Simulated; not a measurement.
# Simulated STM of Rh(110)-(2x1)-N, hollow site, part 2 of 4

Aim: Tersoff-Hamann images and vacuum spectra of Rh(110)-(2x1)-N, hollow site.

Plane-wave DFT, PBE, built-in PAW (the session's first sound run).

So far, work function, upper face (eV): step 2 (relaxing the slab) 5.11.

### Step 3. Band densities for the images

This step: plane-wave DFT, PBE, built-in PAW; Tersoff-Hamann images.

In the Tersoff-Hamann model the current follows the density of the states between the Fermi level and the bias, at the tip's place. That density is a faint tail, so the mesh is dense, empty bands are added and converged tightly, and narrow windows give the spectrum.

Contents of input.yaml:

```yaml
crystal:
  lattice:
    - [3.8, 0.0, 0.0]
    - [0.0, 5.374011537, 0.0]
    - [0.0, 0.0, 22.874011537]
  atoms:
    - { symbol: Rh, position: [0.0, 0.0, 0.3716007569] }
    - { symbol: Rh, position: [0.0, 0.5, 0.3716007569] }
    - { symbol: Rh, position: [0.5, 0.25, 0.4303356614] }
    - { symbol: Rh, position: [0.5, 0.75, 0.4303356614] }
    - { symbol: Rh, position: [0.0, -0.0010801792, 0.4875014994] }
    - { symbol: Rh, position: [0.0, 0.5010801792, 0.4875014994] }
    - { symbol: Rh, position: [0.5, 0.25, 0.547817472] }
    - { symbol: Rh, position: [0.5, 0.75, 0.5531347579] }
    - { symbol: Rh, position: [0.0, 0.0083008247, 0.607701852] }
    - { symbol: Rh, position: [0.0, 0.4916991753, 0.607701852] }
    - { symbol: "N", position: [0.5, 0.25, 0.6295728098] }
kpoints:
  mp_grid: { grid: [16, 12, 1] }
hamiltonian:
  xc: pbe
scf:
  occupations: { method: fermi_dirac, width: 0.05 }
  convergence: { dr2_threshold: 1.0e-09 }
  n_extra_bands: 23
efield:
  axis: 3
  dipole_correction: true
  ramp_position: 0.97
  ramp_width: 0.06
output:
  band_densities:
    - { e_range: [-0.2, 0] }
    - { e_range: [-0.7, 0] }
    - { e_range: [-1.5, 0] }
    - { e_range: [0, 0.2] }
    - { e_range: [0, 0.7] }
    - { e_range: [0, 1.5] }
    - { e_range: [-2.0, -1.8] }
    - { e_range: [-1.8, -1.6] }
    - { e_range: [-1.6, -1.4] }
    - { e_range: [-1.4, -1.2] }
    - { e_range: [-1.2, -1.0] }
    - { e_range: [-1.0, -0.8] }
    - { e_range: [-0.8, -0.6] }
    - { e_range: [-0.6, -0.4] }
    - { e_range: [-0.4, -0.2] }
    - { e_range: [0.2, 0.4] }
    - { e_range: [0.4, 0.6] }
    - { e_range: [0.6, 0.8] }
    - { e_range: [0.8, 1.0] }
    - { e_range: [1.0, 1.2] }
    - { e_range: [1.2, 1.4] }
    - { e_range: [1.4, 1.6] }
    - { e_range: [1.6, 1.8] }
    - { e_range: [1.8, 2.0] }
  band_residual_tolerance: 0.0001
  dos: { projected: true, e_range: [-5, 4] }
  write_potential: true
  write_density: true
  volumetric_format: npy
```

Launch:

```
$ dft run input.yaml --threads 4 --pin off --max-ram 6144MiB --backend cpu --events-out ev --progress --plain --runs-dir out
```

Numbers of over 12 decimals in the logs are rounded to 6 here.

Output:

```text
[...]
Crystal: 11 atoms, lattice volume = 467.116 Å³
Basis set: ecut = 420 eV, 9085 PW (Γ)
Bands: 111, of which v1, the nominal top of the filled ones, is band 88 counted from 1 (87 counted from 0)
Symmetry: 4 space group operations
[...]
k-points: 63 of 192
[...]
SCF iter   1: F=—  HF=-64405.973161 eV  |F-HF|=—  |Δ(HF+E_count)|=         —  Δρ=8.57e-3  dr2=6.39e-1  ethr=1.77e-3  p=-0.047 e·Å  D=-1.83e-2 V/Å  ΔV_dip=0.42 eV  dr2_dipole=6.87e-2  V_vac-E_F(+/−)=4.86/4.44 eV  ⟨swp⟩=8.3  Hψ=31505  notcnv=0  defer=298
[...]
SCF iter  11: F=-64405.950782 eV  HF=-64405.950782 eV  |F-HF|=1.75e-9  |Δ(HF+E_count)|=   1.42e-8  Δρ=2.46e-7  dr2=4.62e-10  ethr=1.00e-12  p=-0.068 e·Å  D=-2.63e-2 V/Å  ΔV_dip=0.60 eV  dr2_dipole=6.53e-12  V_vac-E_F(+/−)=5.11/4.50 eV  ⟨swp⟩=19.8  Hψ=28982  notcnv=0
SCF 1 converged in 11 iterations: F = -64405.950782 eV  dr2 = 4.62e-10
[...]
WARN: The output density's exchange-correlation potential varies sharply where the density is thin. Do not read a vacuum level from v_tot or v_xc, or from such a field of the output density. On a cell that repeats whose density bears no net charge and no dipole along the vacuum's axis use v_es (v_loc + v_h of the components); under efield.dipole_correction with no amplitude use v_es + v_field, which holds any externa [...]
SCF converged after 11 iterations
Free energy (F): -64405.950782 eV
[...]
Internal energy: -64405.798542 eV  (E = F + TS)
E sigma→0 (E₀):  -64405.874662 eV
Entropy (-TS):   -0.152241 eV (-13.840 meV/atom)
Fermi energy:    3.410267 eV
Dipole field:    D = -0.026274 V/Å  (p = -0.067826 e·Å, saw-weighted, corrected)
Work function:   Φ+ = 5.1054 eV   Φ− = 4.5044 eV
[...]
--- Band table (eV; the first three rows and the last of 63) ---
  k-point 0: bands = [... 84 lower, 3.2424, 3.4961, 3.6025, 3.6948, 3.7268, 3.9721, 3.9884, 4.1555, ... 19 higher]
  k-point 1: bands = [... 84 lower, 3.2563, 3.4313, 3.5852, 3.7058, 3.7669, 3.8968, 3.9719, 4.0772, ... 19 higher]
  k-point 2: bands = [... 84 lower, 3.2897, 3.3098, 3.5091, 3.5970, 3.7238, 3.7735, 3.9424, 3.9895, ... 19 higher]
  k-point 62: bands = [... 84 lower, 2.4434, 2.6216, 2.9936, 3.1236, 3.2095, 3.2875, 3.4372, 3.4738, ... 19 higher]
--- Band densities, each state counted as filled ---
  window                                       electrons  max residual (eV)  cut levels
  e_range: [-0.2, 0]                            3.395833             5.1e-6           0
  e_range: [-0.7, 0]                           11.239583             5.1e-6           0
  e_range: [-1.5, 0]                           25.614583             5.1e-6           0
  e_range: [0, 0.2]                             4.041667             4.1e-5           0
  e_range: [0, 0.7]                            12.718750             4.9e-5           0
  e_range: [0, 1.5]                            18.083333             4.9e-5           0
  e_range: [-2, -1.8]                           3.062500             2.7e-6           0
  e_range: [-1.8, -1.6]                         3.250000             2.5e-6           0
  e_range: [-1.6, -1.4]                         3.385417             2.7e-6           0
  e_range: [-1.4, -1.2]                         3.437500             2.6e-6           0
  e_range: [-1.2, -1]                           3.520833             2.4e-6           0
  e_range: [-1, -0.8]                           3.833333             2.8e-6           0
  e_range: [-0.8, -0.6]                         2.833333             2.3e-6           0
  e_range: [-0.6, -0.4]                         3.562500             2.7e-6           0
  e_range: [-0.4, -0.2]                         3.072917             2.7e-6           0
  e_range: [0.2, 0.4]                           3.677083             4.8e-5           0
  e_range: [0.4, 0.6]                           3.531250             4.9e-5           0
  e_range: [0.6, 0.8]                           2.281250             3.4e-5           0
  e_range: [0.8, 1]                             1.437500             3.4e-5           0
  e_range: [1, 1.2]                             1.281250             3.5e-5           0
  e_range: [1.2, 1.4]                           1.270833             3.2e-5           0
  e_range: [1.4, 1.6]                           1.041667             3.0e-5           0
  e_range: [1.6, 1.8]                           0.697917             3.5e-5           0
  e_range: [1.8, 2]                             0.822917             3.1e-5           0
```

Run time: 2.7 min. Hardware: 4 threads of Arm Neoverse V1, shared host; peak memory 3.5 GiB; 11 min of CPU time.

This step gave:

* energy at zero smearing: -64405.8747 eV
* work function, lower face: 4.504 eV
* dipole along the normal: -0.06783 e·Å
* decay constant at -0.2 V: 1.286 Å⁻¹
* decay constant at -0.7 V: 1.281 Å⁻¹
* decay constant at -1.5 V: 1.313 Å⁻¹
* decay constant at +0.2 V: 1.267 Å⁻¹
* decay constant at +0.7 V: 1.217 Å⁻¹
* decay constant at +1.5 V: 1.089 Å⁻¹
* step between the vacuum levels: 0.6010 eV

Tip height over the top atom over a1 and a2. Constant current at the density 1.428e-05 e/Å^3, sample bias +0.7 V.

Ten even steps from '0' (3.15 Å) to '9' (3.67 Å):
```
999998877665555556677889999
999998877665555556677889999
999998887766555566778889999
999998887766555566778889999
999998887766555566778889999
999998887766555566778889999
999998877665555556677889999
999998877665555556677889999
999888776654444445667788899
888877665544333344556677888
777766554332222223345566777
666655443221100112234455666
555544332110000001123344555
555544332110000001123344555
666655443221100112234455666
777766554332222223345566777
888877665544333344556677888
999888776654444445667788899
```
Columns: a1 from 0 to 0.963; rows upwards: a2 from 0 to 0.944.

Tip height over the top atom over a1 and a2. Constant current at the density 2.559e-06 e/Å^3, sample bias -0.2 V.

Values in Å, 12 rows by 16 columns, each cell a mean:
```
3.65 3.63 3.61 3.56 3.50 3.43 3.35 3.29 3.28 3.31 3.38 3.45 3.52 3.58 3.62 3.64
3.64 3.63 3.60 3.55 3.49 3.42 3.34 3.28 3.27 3.30 3.37 3.45 3.52 3.58 3.61 3.64
3.64 3.62 3.60 3.55 3.48 3.41 3.33 3.27 3.26 3.29 3.36 3.44 3.51 3.57 3.61 3.63
3.64 3.63 3.60 3.55 3.49 3.41 3.33 3.28 3.26 3.29 3.37 3.44 3.51 3.57 3.61 3.63
3.65 3.63 3.60 3.56 3.49 3.42 3.35 3.29 3.28 3.31 3.38 3.45 3.52 3.58 3.62 3.64
3.64 3.63 3.60 3.56 3.50 3.43 3.35 3.30 3.29 3.32 3.39 3.46 3.52 3.58 3.62 3.64
3.63 3.62 3.59 3.54 3.49 3.42 3.35 3.30 3.29 3.32 3.38 3.45 3.51 3.57 3.60 3.63
3.61 3.60 3.57 3.53 3.47 3.40 3.34 3.29 3.27 3.30 3.36 3.43 3.49 3.55 3.59 3.61
3.60 3.59 3.56 3.51 3.46 3.39 3.32 3.28 3.26 3.29 3.35 3.42 3.48 3.54 3.57 3.60
3.61 3.59 3.57 3.52 3.46 3.40 3.33 3.28 3.27 3.30 3.36 3.42 3.49 3.54 3.58 3.60
3.63 3.61 3.59 3.54 3.48 3.42 3.35 3.30 3.28 3.31 3.38 3.44 3.51 3.56 3.60 3.62
3.64 3.63 3.60 3.55 3.49 3.43 3.35 3.30 3.29 3.32 3.38 3.45 3.52 3.58 3.61 3.63
```
Columns: a1 from 0 to 0.963; rows upwards: a2 from 0 to 0.944.

Tip height over the top atom over a1 and a2. Constant current at the density 1.009e-05 e/Å^3, sample bias -0.7 V.

Values in Å, 12 rows by 16 columns, each cell a mean:
```
3.64 3.63 3.61 3.56 3.51 3.45 3.39 3.34 3.33 3.35 3.41 3.47 3.53 3.58 3.62 3.64
3.65 3.64 3.61 3.57 3.52 3.45 3.39 3.34 3.33 3.36 3.42 3.48 3.54 3.59 3.62 3.64
3.65 3.64 3.61 3.57 3.52 3.45 3.39 3.34 3.33 3.36 3.42 3.48 3.54 3.59 3.63 3.65
3.65 3.64 3.61 3.57 3.52 3.45 3.39 3.34 3.33 3.36 3.42 3.48 3.54 3.59 3.63 3.65
3.65 3.63 3.61 3.57 3.51 3.45 3.39 3.34 3.33 3.36 3.41 3.48 3.54 3.59 3.62 3.64
3.63 3.62 3.60 3.55 3.50 3.44 3.38 3.33 3.32 3.35 3.40 3.46 3.52 3.57 3.61 3.63
3.60 3.59 3.57 3.53 3.47 3.41 3.35 3.31 3.30 3.32 3.38 3.44 3.50 3.55 3.58 3.60
3.58 3.57 3.54 3.50 3.45 3.39 3.33 3.29 3.28 3.30 3.35 3.41 3.47 3.52 3.55 3.57
3.56 3.55 3.52 3.48 3.43 3.37 3.31 3.27 3.26 3.28 3.33 3.39 3.45 3.50 3.53 3.55
3.57 3.56 3.53 3.49 3.44 3.38 3.32 3.28 3.27 3.29 3.34 3.40 3.46 3.51 3.54 3.56
3.60 3.59 3.56 3.52 3.47 3.41 3.35 3.30 3.29 3.32 3.37 3.43 3.49 3.54 3.57 3.59
3.62 3.61 3.59 3.54 3.49 3.43 3.37 3.33 3.31 3.34 3.40 3.46 3.51 3.56 3.60 3.62
```
Columns: a1 from 0 to 0.963; rows upwards: a2 from 0 to 0.944.

Tip height over the top atom over a1 and a2. Constant current at the density 1.887e-05 e/Å^3, sample bias -1.5 V.

Values in Å, 12 rows by 16 columns, each cell a mean:
```
3.63 3.62 3.60 3.57 3.53 3.49 3.45 3.42 3.41 3.43 3.46 3.50 3.55 3.58 3.61 3.62
3.64 3.63 3.61 3.58 3.54 3.50 3.46 3.44 3.43 3.44 3.48 3.52 3.56 3.60 3.62 3.64
3.65 3.64 3.62 3.59 3.55 3.51 3.47 3.44 3.44 3.45 3.49 3.53 3.57 3.60 3.63 3.64
3.65 3.64 3.62 3.59 3.55 3.51 3.47 3.44 3.43 3.45 3.48 3.52 3.56 3.60 3.63 3.64
3.63 3.62 3.61 3.57 3.53 3.49 3.45 3.43 3.42 3.43 3.47 3.51 3.55 3.59 3.61 3.63
3.61 3.60 3.58 3.55 3.51 3.47 3.43 3.40 3.39 3.41 3.44 3.48 3.53 3.56 3.59 3.61
3.56 3.55 3.53 3.50 3.46 3.42 3.38 3.35 3.34 3.36 3.39 3.44 3.48 3.52 3.54 3.56
3.52 3.51 3.49 3.46 3.41 3.37 3.33 3.30 3.30 3.31 3.35 3.39 3.43 3.47 3.50 3.52
3.49 3.48 3.46 3.42 3.38 3.34 3.30 3.27 3.26 3.28 3.31 3.36 3.40 3.44 3.47 3.49
3.50 3.49 3.47 3.44 3.40 3.35 3.31 3.28 3.28 3.29 3.33 3.37 3.41 3.45 3.48 3.50
3.55 3.54 3.52 3.49 3.45 3.41 3.37 3.34 3.33 3.35 3.38 3.42 3.47 3.50 3.53 3.55
3.59 3.58 3.56 3.53 3.49 3.45 3.41 3.38 3.38 3.39 3.43 3.47 3.51 3.55 3.57 3.59
```
Columns: a1 from 0 to 0.963; rows upwards: a2 from 0 to 0.944.

Density over a1 and a2. Constant height 3.5 Å over the top atom, sample bias +0.2 V.

Values in units of 1e-6 e/Å³, 12 rows by 16 columns, each cell a mean:
```
4.8 4.6 4.3 3.8 3.3 2.8 2.4 2.1 2.1 2.2 2.5 3.0 3.5 4.0 4.4 4.7
4.5 4.4 4.0 3.6 3.1 2.6 2.2 2.0 1.9 2.1 2.4 2.8 3.3 3.8 4.2 4.4
4.3 4.2 3.9 3.4 2.9 2.5 2.1 1.9 1.9 2.0 2.3 2.7 3.1 3.6 4.0 4.2
4.4 4.2 3.9 3.5 3.0 2.5 2.2 1.9 1.9 2.0 2.3 2.7 3.2 3.7 4.1 4.3
4.7 4.6 4.2 3.7 3.2 2.7 2.3 2.1 2.0 2.2 2.5 2.9 3.4 4.0 4.4 4.6
4.9 4.7 4.4 3.9 3.4 2.9 2.5 2.2 2.2 2.3 2.6 3.1 3.6 4.1 4.5 4.8
4.7 4.6 4.3 3.9 3.4 2.9 2.6 2.3 2.3 2.4 2.7 3.1 3.6 4.1 4.4 4.7
4.5 4.4 4.1 3.7 3.3 2.9 2.6 2.4 2.4 2.5 2.7 3.1 3.5 3.9 4.2 4.4
4.3 4.2 3.9 3.6 3.2 2.9 2.6 2.4 2.4 2.5 2.7 3.0 3.4 3.8 4.0 4.2
4.4 4.2 4.0 3.6 3.3 2.9 2.6 2.4 2.4 2.5 2.7 3.0 3.4 3.8 4.1 4.3
4.7 4.5 4.3 3.8 3.4 2.9 2.6 2.4 2.3 2.4 2.7 3.1 3.6 4.0 4.4 4.6
4.9 4.7 4.4 3.9 3.4 2.9 2.5 2.3 2.2 2.3 2.7 3.1 3.6 4.1 4.5 4.8
```
Columns: a1 from 0 to 0.963; rows upwards: a2 from 0 to 0.944.

Local density of states 4 A over the top atom against energy, zero at the Fermi level; values in e/(Å³ eV):

| energy (eV) | mean over the cell | over N (atom 11) | over Rh (atom 9) |
| --- | --- | --- | --- |
| -1.90 | 6.9e-7 | 8.4e-7 | 6.3e-7 |
| -1.70 | 1.5e-6 | 1.6e-6 | 1.5e-6 |
| -1.50 | 1.4e-6 | 9.0e-7 | 1.5e-6 |
| -1.30 | 2.4e-6 | 1.1e-6 | 2.9e-6 |
| -1.10 | 4.1e-6 | 2.8e-6 | 4.5e-6 |
| -0.90 | 3.0e-6 | 1.4e-6 | 3.5e-6 |
| -0.70 | 2.6e-6 | 1.3e-6 | 3.3e-6 |
| -0.50 | 4.3e-6 | 2.4e-6 | 5.5e-6 |
| -0.30 | 4.9e-6 | 3.5e-6 | 6.4e-6 |
| -0.10 | 3.5e-6 | 2.2e-6 | 4.9e-6 |
| 0.10 | 4.7e-6 | 3.6e-6 | 6.4e-6 |
| 0.30 | 4.5e-6 | 2.3e-6 | 6.3e-6 |
| 0.50 | 8.3e-6 | 2.8e-6 | 1.0e-5 |
| 0.70 | 1.1e-5 | 6.1e-6 | 1.3e-5 |
| 0.90 | 1.1e-5 | 5.3e-6 | 1.4e-5 |
| 1.10 | 8.4e-6 | 9.0e-6 | 9.2e-6 |
| 1.30 | 2.5e-5 | 2.8e-5 | 2.5e-5 |
| 1.50 | 2.8e-5 | 3.2e-5 | 2.7e-5 |
| 1.70 | 3.4e-5 | 3.4e-5 | 3.5e-5 |
| 1.90 | 4.3e-5 | 4.0e-5 | 4.5e-5 |

States from -0.2 to 0 eV. Table of planar mean of the window's density by height over the top atom:

| height over the top atom (Å) | planar mean of the window's density (e/Å³) |
| --- | --- |
| 1.50 | 3.9e-4 |
| 1.75 | 2.1e-4 |
| 2.00 | 1.1e-4 |
| 2.25 | 6.0e-5 |
| 2.50 | 3.2e-5 |
| 2.75 | 1.7e-5 |
| 3.00 | 9.2e-6 |
| 3.25 | 4.9e-6 |
| 3.50 | 2.6e-6 |
| 3.75 | 1.3e-6 |
| 4.00 | 7.1e-7 |
| 4.25 | 3.7e-7 |
| 4.50 | 1.9e-7 |
| 4.75 | 1.0e-7 |
| 5.00 | 5.4e-8 |
| 5.25 | 2.8e-8 |
| 5.50 | 1.5e-8 |
| 5.75 | 7.9e-9 |
| 6.00 | 4.2e-9 |
| 6.25 | 2.2e-9 |
| 6.50 | 1.2e-9 |
| 6.75 | 6.2e-10 |

Projected DOS per atom over height of the atomic layer and energy from the Fermi level. Layers: Rh2 Rh2 Rh2 Rh2 Rh2 N from below.

Ten even steps from '_' (0.14 states/eV) to '@' (2.49 states/eV), each cell a mean:
```
____________
____________
____________
____________
__________..
______....::
..____..::==
::..::..::::
######====..
%%******##..
%%**--**##__
%%==++==**..
%%**++==%%..
@@======%%..
##++==++**..
%%**##++%%..
######**##..
++++++++++__
**##======::
--++==--::::
::****==::::
..++**==::..
```
Columns: height of the atomic layer (Å) from 8.5 to 14.4 (not evenly spaced); rows upwards: energy from the Fermi level (eV) from -4.97 to 3.92.

Band density in the cb plane at fractional x = 0.500, with atoms of Rh and N within 0.2 Å of it.

Ten steps, logarithmic in the rise over the least value, from '0' (0.00 Å⁻³) to '9' (0.23 Å⁻³), each cell a mean:
```
00011111233321012344210000000000000000000000
00001112467763124676531000000000000000000000
00000113699985137898742000000000000000000000
00000014799995147999852100000000000000000000
00000113588874136787642000000000000000000000
00001112355542113565321000000000000000000000
00011111122210011233110000000000000000000000
00011111233331012333101210000000000000000000
00001112467763125676324431000000000000000000
00000112589984136887435652000000000000000000
00000012589974225896335652000000000000000000
00001112588874136887425642000000000000000000
00001112355542124554212321000000000000000000
00011111122210011222100110000000000000000000
```
Columns run along c (16.0 Å, from fractional 0.27 to 0.97 of the cell), rows up along b (5.4 Å). Atoms in or near the plane, at fractional coordinates: Rh at (0.43, 0.25), Rh at (0.43, 0.75), Rh at (0.55, 0.25), Rh at (0.55, 0.75), N at (0.63, 0.25).

Band density in the cb plane at fractional x = 0.500, with atoms of Rh and N within 0.2 Å of it.

Values in Å⁻³, 8 rows by 16 columns, each cell a mean:
```
0.00 0.01 0.01 0.07 0.06 0.01 0.10 0.05 0.01 0.00 0.00 0.00 0.00 0.00 0.00 0.00
0.00 0.00 0.03 0.37 0.32 0.06 0.52 0.29 0.01 0.00 0.00 0.00 0.00 0.00 0.00 0.00
0.00 0.00 0.02 0.27 0.23 0.04 0.35 0.20 0.01 0.00 0.00 0.00 0.00 0.00 0.00 0.00
0.00 0.01 0.01 0.03 0.03 0.01 0.04 0.02 0.00 0.00 0.00 0.00 0.00 0.00 0.00 0.00
0.00 0.00 0.01 0.06 0.05 0.01 0.07 0.02 0.02 0.00 0.00 0.00 0.00 0.00 0.00 0.00
0.00 0.00 0.02 0.31 0.27 0.03 0.31 0.06 0.10 0.01 0.00 0.00 0.00 0.00 0.00 0.00
0.00 0.00 0.01 0.24 0.21 0.03 0.26 0.06 0.08 0.01 0.00 0.00 0.00 0.00 0.00 0.00
0.00 0.01 0.01 0.03 0.03 0.01 0.03 0.01 0.01 0.00 0.00 0.00 0.00 0.00 0.00 0.00
```
Columns run along c (16.0 Å, from fractional 0.27 to 0.97 of the cell), rows up along b (5.4 Å). Atoms in or near the plane, at fractional coordinates: Rh at (0.43, 0.25), Rh at (0.43, 0.75), Rh at (0.55, 0.25), Rh at (0.55, 0.75), N at (0.63, 0.25).

Band density in the cb plane at fractional x = 0.500, with atoms of Rh and N within 0.2 Å of it.

Ten steps, logarithmic in the rise over the least value, from '0' (0.0 Å⁻³) to '9' (1.3 Å⁻³), each cell a mean:
```
00001112234432113444321110000000000000000000
00001123567763235777642110000000000000000000
00001124689985247999753110000000000000000000
00001124799985248999853110000000000000000000
00001123688874236888742110000000000000000000
00001122356653124666432110000000000000000000
00001111223321112333211110000000000000000000
00001112234432123443212221000000000000000000
00001123567764236776424542100000000000000000
00001124689985336898446763100000000000000000
00001124799996335897446763100000000000000000
00001123688875337887435652100000000000000000
00001112356643224555213331000000000000000000
00001111123321112332111211000000000000000000
```
Columns run along c (16.0 Å, from fractional 0.27 to 0.97 of the cell), rows up along b (5.4 Å). Atoms in or near the plane, at fractional coordinates: Rh at (0.43, 0.25), Rh at (0.43, 0.75), Rh at (0.55, 0.25), Rh at (0.55, 0.75), N at (0.63, 0.25).

By hand: a state at energy E under a flat barrier decays with κ = 0.512 √(barrier in eV) Å⁻¹. For the window at +0.2 V the mean barrier is 5.11 − (+0.10) = 5.01 eV, so κ = 1.15 Å⁻¹ for states at the zone centre; the fit gives 1.27 Å⁻¹. It is larger, as for states with momentum along the surface, which decay faster.

Over the biases and setpoints the corrugation runs from 0.18 to 0.53 Å.

(Continued in part 3 of 4.)

[Logs are printed without paths, hosts, clocks, repeated set-up lines and the standing remarks that a program may print on its own settings, such as how far it seeks lower states.]

[Hosts, paths, dates, database ids (printed as entryN), source tags and the programs' standing remarks are cut or masked in the printed files.]
